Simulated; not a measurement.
# CrCl3 monolayer in a perpendicular field, part 2 of 2

What dipole does a perpendicular field induce in the CrCl3 monolayer, and does the gap follow? A positive field points along +c.

Plane-wave DFT, PBE-D3(BJ), built-in PAW (set soft_1); PAW set soft_1.

So far, gap on the k-mesh (eV): step 2 (relaxing the slab) 1.86.

## (3) Single point, field 0

A sawtooth potential applies the field, turning back in the middle of the vacuum. With the dipole correction the typed value is the field outside the slab. The induced dipole is small, so the SCF threshold is tight.

The cell differs from the one that the last finished run ended in (c 36.428 → 20.674 Å).

input.yaml

```yaml
crystal:
  lattice:
    - [5.9661498588, 0.0, 0.0]
    - [-2.9830749294, 5.1668373405, 0.0]
    - [0.0, 0.0, 20.6741871481]
  atoms:
    - { symbol: Cl, position: [0.6452839562, 0.0, 0.4353254585], spin: -0.01 }
    - { symbol: Cl, position: [0.0, 0.6452839562, 0.4353254585], spin: -0.01 }
    - { symbol: Cl, position: [0.3547160438, 0.3547160438, 0.4353254585], spin: -0.01 }
    - { symbol: Cr, position: [0.3333333333, 0.6666666667, 0.5], spin: 2.64 }
    - { symbol: Cr, position: [0.6666666667, 0.3333333333, 0.5], spin: 2.64 }
    - { symbol: Cl, position: [0.3547160438, 0.0, 0.5646745415], spin: -0.01 }
    - { symbol: Cl, position: [0.0, 0.3547160438, 0.5646745415], spin: -0.01 }
    - { symbol: Cl, position: [0.6452839562, 0.6452839562, 0.5646745415], spin: -0.01 }
magnetization:
  spin_polarized: true
kpoints:
  mp_grid: { grid: [12, 12, 1] }
  band_path:
    path: [[0, 0, 0], [0.5, 0, 0], [0.33333333, 0.33333333, 0], [0, 0, 0]]
    npoints: 16
hamiltonian:
  xc: pbe
  dispersion: d3bj
  pseudopotentials: { kind: paw, paw: { folder: soft_1 } }
scf:
  occupations: { method: fermi_dirac, width: 0.02585 }
  convergence: { dr2_threshold: 1.0e-10 }
efield:
  axis: 3
  dipole_correction: true
  ramp_position: 0.97
  ramp_width: 0.06
  amplitude: 0
output:
  dos: { projected: true, e_range: [-6, 5] }
  write_potential: true
  write_density: true
  volumetric_format: npy
  elf: true
```

Started as:

```console
$ dft run input.yaml --threads 4 --pin off --max-ram 6144MiB --backend cpu --events-out ev --progress --plain --runs-dir out
```

Numbers of over 12 decimals in the logs are rounded to 6 here.

Log:

```text
[...]
Crystal: 8 atoms, lattice volume = 637.305 Å³
Basis set: ecut = 420 eV, 12333 PW (Γ)
Bands: 46, of which v1, the nominal top of the filled ones, is band 35 counted from 1 (34 counted from 0)
Symmetry: 6 space group operations
k-points: 19 of 144 (time reversal used)
[...]
Starting moments: Σ|m| = 5.34 μB on 8 of 8 sites
[...]
SCF iter   1: F=—  HF=-13241.153487 eV  |F-HF|=—  |Δ(HF+E_count)|=         —  Δρ=2.48e-2 (↑1.87e-2 ↓2.48e-2)  dr2=1.12e1  dr2_m=5.46e-1  M=6.000 μB ∫|m|=6.267 μB  β_m=1.00  ethr=3.10e-3  p=-0.000 e·Å  D=-1.26e-14 V/Å  ΔV_dip=0.00 eV  dr2_dipole=1.72e-9  V_vac-E_F(+/−)=4.66/4.66 eV  ⟨swp⟩=14.9  Hψ=10598  notcnv=0
[...]
efield: sawtooth ramp at fractional position 0.9700 (set: `efield.ramp_position`, or a place that a band, a saddle search or an elastic batch's reference lends), width 0.0600; the density the first Hamiltonian is built on has a dipole p = -0.000 e·Å; the dipole correction subtracts the counter field D = -1.26e-14 V/Å, which shifts the + side's vacuum level by +0.00 eV against the − side's; the planar-averaged density in the ramp window peaks in size at 4.9e-6 e/Å³
[...]
SCF iter   2: F=—  HF=-13242.449619 eV  |F-HF|=—  |Δ(HF+E_count)|=    1.30e0  Δρ=1.01e-2 (↑7.77e-3 ↓1.01e-2)  dr2=9.21e-1  dr2_m=2.14e-1  M=6.000 μB ∫|m|=6.503 μB  β_m=0.36  ethr=3.10e-3  p=-0.000 e·Å  D=-4.66e-6 V/Å  ΔV_dip=0.00 eV  dr2_dipole=1.09e-9  V_vac-E_F(+/−)=5.57/5.57 eV  ⟨swp⟩=4.2  Hψ=4322  notcnv=0  defer=147
density mixer auto → msr1: gapped (density of states about μ 0.18 of a free-electron gas's, 66 screened modes)
SCF iter   3: F=—  HF=-13242.929059 eV  |F-HF|=—  |Δ(HF+E_count)|=   4.79e-1  Δρ=5.44e-3 (↑4.43e-3 ↓5.44e-3)  dr2=2.03e-1  dr2_m=6.42e-2  M=6.000 μB ∫|m|=6.559 μB  β_m=0.56  ethr=1.32e-3  p=0.000 e·Å  D=1.43e-6 V/Å  ΔV_dip=-0.00 eV  dr2_dipole=6.70e-11  V_vac-E_F(+/−)=5.68/5.68 eV  ⟨swp⟩=2.6  Hψ=3078  notcnv=0  defer=152
[...]
SCF iter  13: F=-13243.115961 eV  HF=-13243.115961 eV  |F-HF|=3.64e-12  |Δ(HF+E_count)|=  3.64e-12  Δρ=1.36e-8 (↑1.36e-8 ↓9.97e-9)  dr2=3.82e-12  dr2_m=1.52e-13  M=6.000 μB ∫|m|=6.544 μB  ethr=1.00e-12  p=-0.000 e·Å  D=-2.05e-8 V/Å  ΔV_dip=0.00 eV  dr2_dipole=3.34e-14  V_vac-E_F(+/−)=5.73/5.73 eV  ⟨swp⟩=15.3  Hψ=6904  notcnv=0
SCF 1 converged in 13 iterations: F = -13243.115961 eV  dr2 = 3.82e-12
[...]
NSCF: frozen V_eff on 49 k-points
efield: sawtooth ramp at fractional position 0.9700 (kept from the solve that this one continues, or follows in the run), width 0.0600; the density the first Hamiltonian is built on has a dipole p = -0.000 e·Å; the dipole correction subtracts the counter field D = -2.05e-8 V/Å, which shifts the + side's vacuum level by +0.00 eV against the − side's; the planar-averaged density in the ramp window peaks in size at 5.4e-6 e/Å³
SCF converged after 13 iterations
Magnetization: 6.0000 μB (38.0000 up, 32.0000 down)
Absolute magnetization: 6.5445 μB (∫|ρ↑−ρ↓|, with the PAW one-centre terms)
[...]
Per-site moments (μB) at R_I (Å): [(-0.00698915, 0.967871), (-0.00698915, 0.967871), (-0.00698915, 0.967871), (2.643872, 0.967871), (2.643872, 0.967871), (-0.00698913, 0.967871), (-0.00698913, 0.967871), (-0.00698913, 0.967871)]
Free energy (F): -13243.115961 eV
[...]
Internal energy: -13243.115961 eV  (E = F + TS)
E sigma→0 (E₀):  -13243.115961 eV
Fermi energy:    -2.704979 eV
Dipole field:    D = 0.000000 V/Å  (p = 0.000000 e·Å, saw-weighted, corrected)
Work function:   Φ+ = 5.7337 eV   Φ− = 5.7337 eV
Levels:          The Fermi level and band energies are counted from a zero that moves with the ramp; work functions are not
[...]
--- Band table (eV; the first three rows and the last of 38) ---
  k-point 0 ↑: bands = [... 31 lower, -4.9130, -4.3805, -4.0813, -4.0813, -3.9810, -3.7956, -3.7956, -1.7224, ... 7 higher]
  k-point 1 ↑: bands = [... 31 lower, -4.9436, -4.3653, -4.0751, -4.0652, -3.9557, -3.7960, -3.7830, -1.7236, ... 7 higher]
  k-point 2 ↑: bands = [... 31 lower, -5.0035, -4.3339, -4.0845, -4.0417, -3.8968, -3.7962, -3.7451, -1.7259, ... 7 higher]
  k-point 18 ↓: bands = [... 31 lower, -5.0649, -1.4920, -1.4920, -1.2581, -1.1340, -0.8673, -0.8673, -0.3908, ... 7 higher]
```

Wall time 85 s (4 threads of Arm Neoverse V1, shared host); peak memory 1.8 GiB; 5.6 min of CPU time.

This step gave:

| Quantity | Value |
| --- | --- |
| gap on the k-mesh | 1.853 eV |
| dipole along the normal | 4.13e-7 e·Å |
| gap along the path | 1.851 eV |
| ionisation energy, upper face | 6.643 eV |
| electron affinity, upper face | 4.793 eV |
| gap, the smaller of path and mesh | 1.851 eV |

Running mean over a fixed 2.7 Å (it still follows the layers) of the planar mean; the ramp of the sawtooth is left out. Electron's electrostatic potential energy less the Fermi level against z:

| z (Å) | electron's electrostatic potential energy less the Fermi level (eV) |
| --- | --- |
| 3.0 | 5.73 |
| 3.5 | 5.73 |
| 4.0 | 5.73 |
| 4.5 | 5.73 |
| 5.0 | 5.73 |
| 5.5 | 5.73 |
| 6.0 | 5.72 |
| 6.5 | 5.63 |
| 7.0 | 5.16 |
| 7.5 | 3.55 |
| 8.0 | 1.44 |
| 8.5 | -0.378 |
| 9.0 | -2.03 |
| 9.5 | -3.51 |
| 10.0 | -4.30 |
| 10.5 | -4.40 |
| 11.0 | -3.89 |
| 11.5 | -2.58 |
| 12.0 | -0.953 |
| 12.5 | 0.758 |
| 13.0 | 2.82 |
| 13.5 | 4.74 |
| 14.0 | 5.55 |
| 14.5 | 5.70 |
| 15.0 | 5.73 |
| 15.5 | 5.73 |
| 16.0 | 5.73 |
| 16.5 | 5.73 |
| 17.0 | 5.73 |
| 17.5 | 5.73 |

The density of states has structure finer than the step of the table below, so its rows give means over 0.25 eV, whole bins alone (the curve runs from -6 to 2.93 eV). Peaks (eV: height): total -4.730: 25.9, -4.400: 37.1, 1.000: 58.7, 1.060: 23.6, 1.830: 24.9, 2.240: 25.0, 2.410: 32.3; up -5.120: 18.0, -4.730: 21.5, -2.750: 14.7, -1.400: 21.2, -1.070: 15.3, 1.000: 58.7, 1.060: 23.6; down -5.720: 18.3, -4.900: 17.8, -4.400: 34.0, 1.220: 20.0, 1.830: 24.9, 2.240: 25.0, 2.410: 32.3.

Density of states against energy, zero at the Fermi level of the run, which the smearing sets inside the gap; means over each step; values in states/eV a cell:

| energy (eV) | total | up | down |
| --- | --- | --- | --- |
| -5.75 | 3.72 | 0.797 | 2.92 |
| -5.50 | 4.90 | 4.04 | 0.860 |
| -5.25 | 9.00 | 5.20 | 3.81 |
| -5.00 | 13.3 | 6.65 | 6.68 |
| -4.75 | 13.0 | 7.55 | 5.48 |
| -4.50 | 12.8 | 4.99 | 7.83 |
| -4.25 | 6.96 | 2.54 | 4.43 |
| -4.00 | 7.15 | 3.62 | 3.53 |
| -3.75 | 7.35 | 3.66 | 3.69 |
| -3.50 | 8.02 | 3.74 | 4.28 |
| -3.25 | 9.73 | 4.89 | 4.85 |
| -3.00 | 10.9 | 5.30 | 5.60 |
| -2.75 | 11.5 | 5.85 | 5.65 |
| -2.50 | 11.2 | 6.39 | 4.80 |
| -2.25 | 7.46 | 1.83 | 5.63 |
| -2.00 | 0.0481 | 0 | 0.0481 |
| -1.75 | 1.69 | 1.69 | 0 |
| -1.50 | 6.05 | 6.05 | 0 |
| -1.25 | 6.14 | 6.14 | 0 |
| -1.00 | 7.11 | 7.11 | 0 |
| -0.75 | 0 | 0 | 0 |
| -0.50 | 0 | 0 | 0 |
| -0.25 | 0 | 0 | 0 |
| 0.00 | 0 | 0 | 0 |
| 0.25 | 0 | 0 | 0 |
| 0.50 | 0 | 0 | 0 |
| 0.75 | 0 | 0 | 0 |
| 1.00 | 15.4 | 15.4 | 0 |
| 1.25 | 9.85 | 2.85 | 7.00 |
| 1.50 | 7.36 | 0 | 7.36 |
| 1.75 | 9.50 | 0 | 9.50 |
| 2.00 | 0.00827 | 0 | 0.00827 |
| 2.25 | 9.01 | 0 | 9.01 |
| 2.50 | 5.71 | 0 | 5.71 |
| 2.75 | 0 | 0 | 0 |

Projected DOS per atom over height of the atomic layer and energy from the Fermi level. Layers: Cl3 Cr2 Cl3 from below.

Values in states/eV, 22 rows by 3 columns, each cell a mean:
```
0.00 0.00 0.00
0.46 3.43 0.46
0.09 2.15 0.09
0.11 2.91 0.11
0.71 4.31 0.71
0.00 0.00 0.00
0.00 0.00 0.00
0.00 0.00 0.00
0.00 0.00 0.00
0.38 2.19 0.38
0.28 2.10 0.28
0.05 0.89 0.05
0.76 0.09 0.76
1.89 0.45 1.89
1.63 0.43 1.63
1.33 0.55 1.33
1.12 0.74 1.12
0.81 0.73 0.81
1.64 1.38 1.64
2.01 1.13 2.01
0.75 0.47 0.75
0.62 0.41 0.62
```
Columns: height of the atomic layer (Å) from 9 to 11.7; rows upwards: energy from the Fermi level (eV) from -5.96 to 2.86.

Projected DOS per atom, spin up over height of the atomic layer and energy from the Fermi level. Layers: Cl3 Cr2 Cl3 from below.

Ten even steps from '_' (0.00 states/eV) to '@' (2.87 states/eV), each cell a mean:
```
______
______
______
______
::@@::
______
______
______
______
..##..
__##__
__--__
______
--..--
::__::
::..::
......
______
::--::
--::--
......
..__..
```
Columns: height of the atomic layer (Å) from 9 to 11.7; rows upwards: energy from the Fermi level (eV) from -5.96 to 2.86.

Projected DOS per atom, spin down over height of the atomic layer and energy from the Fermi level. Layers: Cl3 Cr2 Cl3 from below.

Values in states/eV, 22 rows by 3 columns, each cell a mean:
```
0.00 0.00 0.00
0.46 3.43 0.46
0.09 2.15 0.09
0.11 2.91 0.11
0.05 1.44 0.05
0.00 0.00 0.00
0.00 0.00 0.00
0.00 0.00 0.00
0.00 0.00 0.00
0.00 0.00 0.00
0.00 0.00 0.00
0.00 0.00 0.00
0.61 0.05 0.61
0.95 0.10 0.95
0.86 0.15 0.86
0.68 0.17 0.68
0.55 0.25 0.55
0.53 0.46 0.53
0.90 0.45 0.90
0.92 0.27 0.92
0.34 0.14 0.34
0.28 0.15 0.28
```
Columns: height of the atomic layer (Å) from 9 to 11.7; rows upwards: energy from the Fermi level (eV) from -5.96 to 2.86.

Deep bands are left out, so band numbers here count from the lowest band kept and differ from the log's. The electronic bands at the labelled points (eV, zero at the Fermi level of the run, which the smearing sets inside the gap; # counts the bands kept):

| point | up #24 | up #25 | up #26 | up #27 | down #19 | down #20 | down #21 | down #22 |
| --- | --- | --- | --- | --- | --- | --- | --- | --- |
| Γ | -1.09 | 0.98 | 0.98 | 1.20 | 1.40 | 1.40 | 1.48 | 1.52 |
| halfway | -0.99 | 0.98 | 1.00 | 1.04 | 1.28 | 1.38 | 1.50 | 1.67 |
| M | -0.91 | 0.95 | 1.02 | 1.05 | 1.17 | 1.23 | 1.54 | 1.62 |
| halfway | -0.96 | 0.96 | 1.00 | 1.04 | 1.20 | 1.21 | 1.53 | 1.56 |
| K | -1.04 | 0.96 | 1.02 | 1.02 | 1.21 | 1.21 | 1.45 | 1.57 |
| halfway | -1.00 | 0.95 | 1.02 | 1.03 | 1.29 | 1.32 | 1.51 | 1.63 |
| Γ | -1.09 | 0.98 | 0.98 | 1.20 | 1.40 | 1.40 | 1.48 | 1.52 |

Spin density in the ca plane at fractional y = 0.333, with atoms of Cl and Cr within 0.2 Å of it.

Ten even steps from '0' (0.0 e/Å³) to '9' (3.4 e/Å³), each cell a mean:
```
00000000000000000000000000000000000000000000
00000000000000000000000000000000000000000000
00000000000000000000000000000000000000000000
00000000000000000000000230000000000000000000
00000000000000000000001594100000000000000000
00000000000000000000001596100000000000000000
00000000000000000000000132000000000000000000
00000000000000000000000000000000000000000000
00000000000000000000000000000000000000000000
00000000000000000000000000000000000000000000
00000000000000000000000000000000000000000000
00000000000000000000000000000000000000000000
00000000000000000000000000000000000000000000
00000000000000000000000000000000000000000000
00000000000000000000000000000000000000000000
00000000000000000000000000000000000000000000
```
Columns run along c (16.0 Å, from fractional 0.08 to 0.85 of the cell), rows up along a (6.0 Å). Atoms in or near the plane, at fractional coordinates: Cl at (0.44, 0.35), Cr at (0.50, 0.67), Cl at (0.56, 0.00).

ELF in the ca plane at fractional y = 0.333, with atoms of Cl and Cr within 0.2 Å of it. It is the smooth field of the valence electrons, not physical close to the nuclei.

Ten even steps from '0' (0.00) to '9' (0.89), each cell a mean:
```
00000000000000000000000048965998631000000000
00000000000000000000000126999997520000000000
00000000000000000000011222588874200000000000
00000000000000000000012563234321000000000000
00000000000000000000015897411000000000000000
00000000000000000000115898510000000000000000
00000000000000000012322466210000000000000000
00000000000000002467884122110000000000000000
00000000000000024799999521000000000000000000
00000000000000136899569830000000000000000000
00000000000000136998459840000000000000000000
00000000000000025899889730000000000000000000
00000000000000013689998511355431000000000000
00000000000000000245664114899875200000000000
00000000000000000000110037998997520000000000
00000000000000000000000048955998631000000000
```
Columns run along c (16.0 Å, from fractional 0.08 to 0.85 of the cell), rows up along a (6.0 Å). Atoms in or near the plane, at fractional coordinates: Cl at (0.44, 0.35), Cr at (0.50, 0.67), Cl at (0.56, 0.00).

Valence density in the ca plane at fractional y = 0.333, with atoms of Cl and Cr within 0.2 Å of it. It is the smooth field of the valence electrons, not physical close to the nuclei.

Ten steps, logarithmic in the rise over the least value, from '0' (0 e/Å³) to '9' (17 e/Å³), each cell a mean:
```
00000000000000000000000013444431000000000000
00000000000000000000000112444421000000000000
00000000000000000000011232333210000000000000
00000000000000000000113675321100000000000000
00000000000000000000015898510000000000000000
00000000000000000000015898510000000000000000
00000000000000000001123676310000000000000000
00000000000000000012332232110000000000000000
00000000000000000124443211000000000000000000
00000000000000000134444310000000000000000000
00000000000000000145444310000000000000000000
00000000000000000134454210000000000000000000
00000000000000000013332110111100000000000000
00000000000000000001111011233210000000000000
00000000000000000000000012444431000000000000
00000000000000000000000013444531000000000000
```
Columns run along c (16.0 Å, from fractional 0.08 to 0.85 of the cell), rows up along a (6.0 Å). Atoms in or near the plane, at fractional coordinates: Cl at (0.44, 0.35), Cr at (0.50, 0.67), Cl at (0.56, 0.00).

The gap is 1.85 eV, with the valence edge 6.64 eV and the conduction edge 4.79 eV under the upper vacuum level.

## (4) Atoms held, field 0.1 V/Å

Changes to input.yaml since step 3:

```diff
@@ -31,7 +31,6 @@
   dipole_correction: true
-  ramp_position: 0.97
-  ramp_width: 0.06
-  amplitude: 0
+  ramp_position: 0.9381
+  ramp_width: 0.1238
+  amplitude: 0.1
 output:
-  dos: { projected: true, e_range: [-6, 5] }
   write_potential: true
@@ -39,2 +38 @@
   volumetric_format: npy
-  elf: true
```

Log:

```text
[...]
Crystal: 8 atoms, lattice volume = 637.305 Å³
Basis set: ecut = 420 eV, 12333 PW (Γ)
Bands: 46, of which v1, the nominal top of the filled ones, is band 35 counted from 1 (34 counted from 0)
Symmetry: 6 space group operations
k-points: 19 of 144 (time reversal used)
[...]
Starting moments: Σ|m| = 5.34 μB on 8 of 8 sites
[...]
k-point 1 ↑: bands = [... 31 lower, -4.9438, -4.3655, -4.0754, -4.0655, -3.9558, -3.7961, -3.7831, -1.7239, ... 7 higher]
  k-point 2 ↑: bands = [... 31 lower, -5.0037, -4.3341, -4.0847, -4.0420, -3.8969, -3.7963, -3.7452, -1.7262, ... 7 higher]
  k-point 18 ↓: bands = [... 31 lower, -5.0644, -1.4922, -1.4922, -1.2584, -1.1343, -0.8675, -0.8675, -0.3911, ... 7 higher]
[key lines of the parts left out:]
SCF converged after 16 iterations
Magnetization: 6.0000 μB (38.0000 up, 32.0000 down)
Free energy (F): -13243.119437 eV
Fermi energy:    -2.705189 eV
Dipole field:    D = 0.019739 V/Å  (p = 0.069520 e·Å, saw-weighted, corrected)
```

The job ended after 90 s (4 threads; peak memory 1.8 GiB; 5.9 min of CPU time).

The dipole is 0.0695 e·Å, and the gap 1.850 eV.

## (5) Atoms held, field -0.1 V/Å

Changes to input.yaml since step 4:

```diff
@@ -33,3 +33,3 @@
   ramp_width: 0.1238
-  amplitude: 0.1
+  amplitude: -0.1
 output:
```

Log:

```text
[...]
Crystal: 8 atoms, lattice volume = 637.305 Å³
Basis set: ecut = 420 eV, 12333 PW (Γ)
Bands: 46, of which v1, the nominal top of the filled ones, is band 35 counted from 1 (34 counted from 0)
Symmetry: 6 space group operations
k-points: 19 of 144 (time reversal used)
[...]
Starting moments: Σ|m| = 5.34 μB on 8 of 8 sites
[...]
k-point 1 ↑: bands = [... 31 lower, -4.9438, -4.3655, -4.0754, -4.0655, -3.9558, -3.7961, -3.7831, -1.7239, ... 7 higher]
  k-point 2 ↑: bands = [... 31 lower, -5.0037, -4.3341, -4.0847, -4.0420, -3.8969, -3.7963, -3.7452, -1.7262, ... 7 higher]
  k-point 18 ↓: bands = [... 31 lower, -5.0644, -1.4922, -1.4922, -1.2584, -1.1343, -0.8675, -0.8675, -0.3911, ... 7 higher]
[key lines of the parts left out:]
SCF converged after 16 iterations
Magnetization: 6.0000 μB (38.0000 up, 32.0000 down)
Free energy (F): -13243.119437 eV
Fermi energy:    -2.705189 eV
Dipole field:    D = -0.019739 V/Å  (p = -0.069521 e·Å, saw-weighted, corrected)
```

Run time: 90 s. Hardware: 4 threads; peak memory 1.8 GiB.

The dipole is -0.0695 e·Å, and the gap 1.850 eV.

## (6) Response, atoms held

This step: plane-wave DFT, PBE-D3(BJ), built-in PAW (set soft_1); response to a field along the normal, atoms held; PAW set soft_1.

The dipoles give the slope, and the difference of two potentials shows where the field is screened.

Numbers from this step:

```
equivalent conductor thickness p/(ε₀AE) : 4.081 Å
distance between the outer atoms        : 2.674 Å
```

Table of dipole of the cell by applied field:

| applied field (V/Å) | dipole of the cell (e·Å) |
| --- | --- |
| -0.1000 | -0.0695 |
| 0.0000 | 4.1e-7 |
| 0.1000 | 0.0695 |

The total moment stays at 6 μB for applied field from -0.1 to 0.1 V/Å.

Local field over the applied field, running mean. From the potentials at -0.1 and 0.1 V/Å; running mean over 2.5 Å. Table of local field over applied field by z:

| z (Å) | local field over applied field |
| --- | --- |
| 4.02 | 1.000 |
| 4.45 | 1.000 |
| 4.88 | 0.999 |
| 5.31 | 0.997 |
| 5.74 | 0.992 |
| 6.17 | 0.977 |
| 6.60 | 0.941 |
| 7.03 | 0.865 |
| 7.47 | 0.746 |
| 7.90 | 0.602 |
| 8.33 | 0.450 |
| 8.76 | 0.318 |
| 9.19 | 0.222 |
| 9.62 | 0.164 |
| 10.05 | 0.135 |
| 10.62 | 0.135 |
| 11.05 | 0.164 |
| 11.49 | 0.222 |
| 11.92 | 0.318 |
| 12.35 | 0.450 |
| 12.78 | 0.602 |
| 13.21 | 0.746 |
| 13.64 | 0.865 |
| 14.07 | 0.941 |
| 14.50 | 0.977 |
| 14.93 | 0.992 |
| 15.36 | 0.997 |
| 15.79 | 0.999 |
| 16.22 | 1.000 |
| 16.65 | 1.000 |

Electrons, planar mean, per unit field. Table of induced electron density by z:

| z (Å) | induced electron density (e/Å³ per V/Å) |
| --- | --- |
| 4.02 | 3.4e-7 |
| 4.45 | 1.1e-6 |
| 4.88 | 3.3e-6 |
| 5.31 | 1.1e-5 |
| 5.74 | 3.2e-5 |
| 6.17 | 9.5e-5 |
| 6.60 | 2.7e-4 |
| 7.03 | 7.0e-4 |
| 7.47 | 0.00166 |
| 7.90 | 0.00318 |
| 8.33 | 0.00346 |
| 8.76 | 0.00173 |
| 9.19 | 8.1e-4 |
| 9.62 | -9.4e-4 |
| 10.05 | -7.4e-4 |
| 10.62 | 7.4e-4 |
| 11.05 | 9.4e-4 |
| 11.49 | -8.1e-4 |
| 11.92 | -0.00173 |
| 12.35 | -0.00346 |
| 12.78 | -0.00318 |
| 13.21 | -0.00166 |
| 13.64 | -7.0e-4 |
| 14.07 | -2.7e-4 |
| 14.50 | -9.5e-5 |
| 14.93 | -3.2e-5 |
| 15.36 | -1.1e-5 |
| 15.79 | -3.3e-6 |
| 16.22 | -1.1e-6 |
| 16.65 | -3.4e-7 |

By hand: between -0.1 and 0.1 V/Å the dipole changes by 0.1390 e·Å, a slope of 0.6952 e·Å²/V. A perfect conductor of thickness t has p = ε₀AEt, so t = 180.95 × 0.6952 / 30.826 = 4.08 Å (e/ε₀ = 180.95 V·Å, A in Å²).

The induced dipole is that of a conductor 4.08 Å thick.

## (7) What came out

| Item | Value |
| --- | --- |
| gap without field | 1.85 eV |
| ionisation energy, upper face | 6.64 eV |
| electron affinity, upper face | 4.79 eV |
| equivalent conductor thickness, atoms held | 4.08 Å |

The induced dipole equals that of a perfect conductor 4.08 Å thick, while the outer atoms lie 2.67 Å apart; an out-of-plane ε follows only once a thickness t is chosen, by 1 − 1/ε = 4.08 Å / t. The gap stays within 0.01 eV of 1.85 eV over the fields run, up to 0.1 V/Å in size. Semilocal functionals give gaps that are too small, and excitons are not included. The magnetic order is the one reached from the typed start; other orders were not compared.

[Logs are printed without paths, hosts, clocks, repeated set-up lines and the standing remarks that a program may print on its own settings, such as how far it seeks lower states.]

[Hosts, paths, dates, database ids (printed as entryN), source tags and the programs' standing remarks are cut or masked in the printed files.]

[Maps of the electrostatic potential energy from the program leave out the sawtooth potential of an applied field or a dipole correction, so their vacuum need not be flat; planar profiles and work functions include it.]

[The density of states shown here was stored with 400 of the rows of the run's finer table, so its peaks can read low, often by over a quarter, or be missed, and its means over a window can be off by a tenth or more.]
